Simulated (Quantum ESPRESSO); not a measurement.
# Li (Im-3m): a volume series of phonon spectra, part 3 of 6

Which modes of Li drive its thermal expansion?

Quantum ESPRESSO 7.5; DFT PBEsol, scalar-relativistic, plane waves, GBRV ultrasoft pseudopotentials.

So far. Step 2 (A first coarse run): The start is under -0.72 GPa at this level and looks like a metal on this mesh. Step 3 (Finding the static equilibrium): After the last step pw.x solved the final cell once more on a basis chosen for it, which moves the energy without moving the atoms.

**4. Ground state at this cell**

A tight ground state at this cell gives the energy of this member; its pressure is the stress at this cutoff, which can carry an offset from the finite basis.

Contents of scf.in:

```
&control
   calculation = 'scf'
   prefix = 'x'
   outdir = './tmp'
   pseudo_dir = './pseudo'
   tprnfor = .true.
   tstress = .true.
/
&system
   ibrav = 0
   nat = 1
   ntyp = 1
   ecutwfc = 45.0
   ecutrho = 270.0
   occupations = 'smearing'
   smearing = 'mv'
   degauss = 0.02
/
&electrons
   conv_thr = 1.0d-12
   mixing_beta = 0.7
   electron_maxstep = 100
/
ATOMIC_SPECIES
 Li      6.9400  Li.upf
CELL_PARAMETERS angstrom
    -1.717483887    1.717483887    1.717483887
     1.717483887   -1.717483887    1.717483887
     1.717483887    1.717483887   -1.717483887
ATOMIC_POSITIONS crystal
 Li     0.000000000   0.000000000   0.000000000
K_POINTS automatic
 16 16 16 0 0 0
```

Launch:

```bash
$ OMP_NUM_THREADS=1 mpirun -n 8 pw.x -nk 8 -in scf.in > scf.out
```

Output:

```text
[banner, memory and clock lines left out]
Program PWSCF v.7.5

     Message from routine setup:
     using ibrav=0 with symmetry is DISCOURAGED, use correct ibrav instead

     G-vector sticks info

     bravais-lattice index     =            0
     lattice parameter (alat)  =       5.6215  a.u.
     unit-cell volume          =     136.7523 (a.u.)^3
     number of atoms/cell      =            1
     number of atomic types    =            1
     number of electrons       =         3.00
     number of Kohn-Sham states=            6
     kinetic-energy cutoff     =      45.0000  Ry
     charge density cutoff     =     270.0000  Ry
     scf convergence threshold =      1.0E-12
     mixing beta               =       0.7000
     number of iterations used =            8  plain     mixing
     Exchange-correlation= SLA  PW   PSX  PSC
                           (   1   4  10   8   0   0   0)

     celldm(1)=   5.621499  celldm(2)=   0.000000  celldm(3)=   0.000000
     celldm(4)=   0.000000  celldm(5)=   0.000000  celldm(6)=   0.000000

     crystal axes: (cart. coord. in units of alat)
               a(1) = (  -0.577350   0.577350   0.577350 )
               a(2) = (   0.577350  -0.577350   0.577350 )
               a(3) = (   0.577350   0.577350  -0.577350 )

     reciprocal axes: (cart. coord. in units 2 pi/alat)
               b(1) = ( -0.000000  0.866025  0.866025 )
               b(2) = (  0.866025 -0.000000  0.866025 )
               b(3) = (  0.866025  0.866025  0.000000 )

     PseudoPot. # 1 for Li read from file:
     ./pseudo/Li.upf
     Pseudo is Ultrasoft, Zval =  3.0
     Using radial grid of  751 points,  5 beta functions with:
                l(1) =   0
                l(2) =   0
                l(3) =   0
                l(4) =   1
                l(5) =   1
     Q(r) pseudized with 10 coefficients,  rinner =    1.150   1.150   1.150

     atomic species   valence    mass     pseudopotential
     Li                3.00     6.94000     Li( 1.00)

     48 Sym. Ops., with inversion, found

   Cartesian axes

     site n.     atom                  positions (alat units)
         1        Li     tau(   1) = (   0.0000000   0.0000000   0.0000000  )

     number of k points=   145  Marzari-Vanderbilt smearing, width (Ry)=  0.0200

     Number of k-points >= 100: set verbosity='high' to print them.

     Dense  grid:    10185 G-vectors     FFT dimensions: (  30,  30,  30)

     Smooth grid:     5481 G-vectors     FFT dimensions: (  25,  25,  25)

     Initial potential from superposition of free atoms

     starting charge       2.5492, renormalised to       3.0000
     Starting wfcs are    5 randomized atomic wfcs +    1 random wfcs

     per-process dynamical memory:    11.7 Mb

     Self-consistent Calculation

     iteration #  1     ecut=    45.00 Ry     beta= 0.70
     Davidson diagonalization with overlap
     ethr =  1.00E-02,  avg # of iterations =  6.6

     total energy              =     -14.36630012 Ry
     estimated scf accuracy    <       0.16115782 Ry

     iteration #  2     ecut=    45.00 Ry     beta= 0.70
     Davidson diagonalization with overlap
     ethr =  5.37E-03,  avg # of iterations =  1.0

     total energy              =     -14.36842950 Ry
     estimated scf accuracy    <       0.00775042 Ry

     iteration #  3     ecut=    45.00 Ry     beta= 0.70
     Davidson diagonalization with overlap
     ethr =  2.58E-04,  avg # of iterations =  2.7

     total energy              =     -14.36994581 Ry
     estimated scf accuracy    <       0.00002330 Ry

     iteration #  4     ecut=    45.00 Ry     beta= 0.70
     Davidson diagonalization with overlap
     c_bands:  1 eigenvalues not converged
     ethr =  7.77E-07,  avg # of iterations =  8.0

     total energy              =     -14.37003319 Ry
     estimated scf accuracy    <       0.00000532 Ry

     iteration #  5     ecut=    45.00 Ry     beta= 0.70
     Davidson diagonalization with overlap
     ethr =  1.77E-07,  avg # of iterations =  1.3

     total energy              =     -14.37003321 Ry
     estimated scf accuracy    <       0.00000080 Ry

     iteration #  6     ecut=    45.00 Ry     beta= 0.70
     Davidson diagonalization with overlap
     ethr =  2.67E-08,  avg # of iterations =  1.1

     total energy              =     -14.37003334 Ry
     estimated scf accuracy    <          7.2E-09 Ry

     iteration #  7     ecut=    45.00 Ry     beta= 0.70
     Davidson diagonalization with overlap
     ethr =  2.39E-10,  avg # of iterations =  2.8

     total energy              =     -14.37003328 Ry
     estimated scf accuracy    <       0.00000012 Ry

     iteration #  8     ecut=    45.00 Ry     beta= 0.70
     Davidson diagonalization with overlap
     ethr =  2.39E-10,  avg # of iterations =  2.9

     total energy              =     -14.37003329 Ry
     estimated scf accuracy    <          5.3E-11 Ry

     iteration #  9     ecut=    45.00 Ry     beta= 0.70
     Davidson diagonalization with overlap
     ethr =  1.77E-12,  avg # of iterations =  2.1

     total energy              =     -14.37003329 Ry
     estimated scf accuracy    <          7.4E-11 Ry

     iteration # 10     ecut=    45.00 Ry     beta= 0.70
     Davidson diagonalization with overlap
     ethr =  1.77E-12,  avg # of iterations =  1.0

     total energy              =     -14.37003329 Ry
     estimated scf accuracy    <          1.2E-10 Ry

     iteration # 11     ecut=    45.00 Ry     beta= 0.70
     Davidson diagonalization with overlap
     ethr =  1.77E-12,  avg # of iterations =  1.0

     total energy              =     -14.37003329 Ry
     estimated scf accuracy    <          4.3E-12 Ry

     iteration # 12     ecut=    45.00 Ry     beta= 0.70
     Davidson diagonalization with overlap
     ethr =  1.43E-13,  avg # of iterations =  1.4

     total energy              =     -14.37003329 Ry
     estimated scf accuracy    <          2.5E-12 Ry

     iteration # 13     ecut=    45.00 Ry     beta= 0.70
     Davidson diagonalization with overlap
     ethr =  1.00E-13,  avg # of iterations =  1.0

     total energy              =     -14.37003329 Ry
     estimated scf accuracy    <          2.1E-12 Ry

     iteration # 14     ecut=    45.00 Ry     beta= 0.70
     Davidson diagonalization with overlap
     ethr =  1.00E-13,  avg # of iterations =  1.0

     End of self-consistent calculation

     Number of k-points >= 100: set verbosity='high' to print the bands.

     the Fermi energy is     0.9393 ev

!    total energy              =     -14.37003329 Ry
     estimated scf accuracy    <          1.6E-14 Ry
     smearing contrib. (-TS)   =      -0.00004277 Ry
     internal energy E=F+TS    =     -14.36999052 Ry

     The total energy is F=E-TS. E is the sum of the following terms:
     one-electron contribution =      -9.69261819 Ry
     hartree contribution      =       3.64411153 Ry
     xc contribution           =      -3.27567388 Ry
     ewald contribution        =      -5.04580998 Ry

     convergence has been achieved in  14 iterations

     Forces acting on atoms (cartesian axes, Ry/au):

     atom    1 type  1   force =     0.00000000    0.00000000    0.00000000

     Total force =     0.000000     Total SCF correction =     0.000000

     Computing stress (Cartesian axis) and pressure

          total   stress  (Ry/bohr**3)                   (kbar)     P=       -0.13
  -0.00000088   0.00000000   0.00000000           -0.13        0.00        0.00
   0.00000000  -0.00000088   0.00000000            0.00       -0.13        0.00
   0.00000000   0.00000000  -0.00000088            0.00        0.00       -0.13

     XML data file, charge density, pseudopotentials, collected wavefunctions
```

Run time: 2.2 s. Hardware: 8 MPI ranks of Arm Neoverse V2, shared host.

Numbers from this step:

```yaml
pressure: -0.01300 GPa
```

On a basis chosen for the relaxed cell the pressure is -0.013 GPa, small enough for phonons.

(Part 3 of 6 ends here.)

[Logs are printed without paths, hosts, clocks, repeated set-up lines and the standing remarks that a program may print on its own settings, such as how far it seeks lower states.]

[Hosts, paths, dates, database ids (printed as entryN), source tags and the programs' standing remarks are cut or masked in the printed files.]

[A step with changed settings may run another functional than the one named; its input shows which.]

[Of the runs on displaced cells, only some may be shown.]
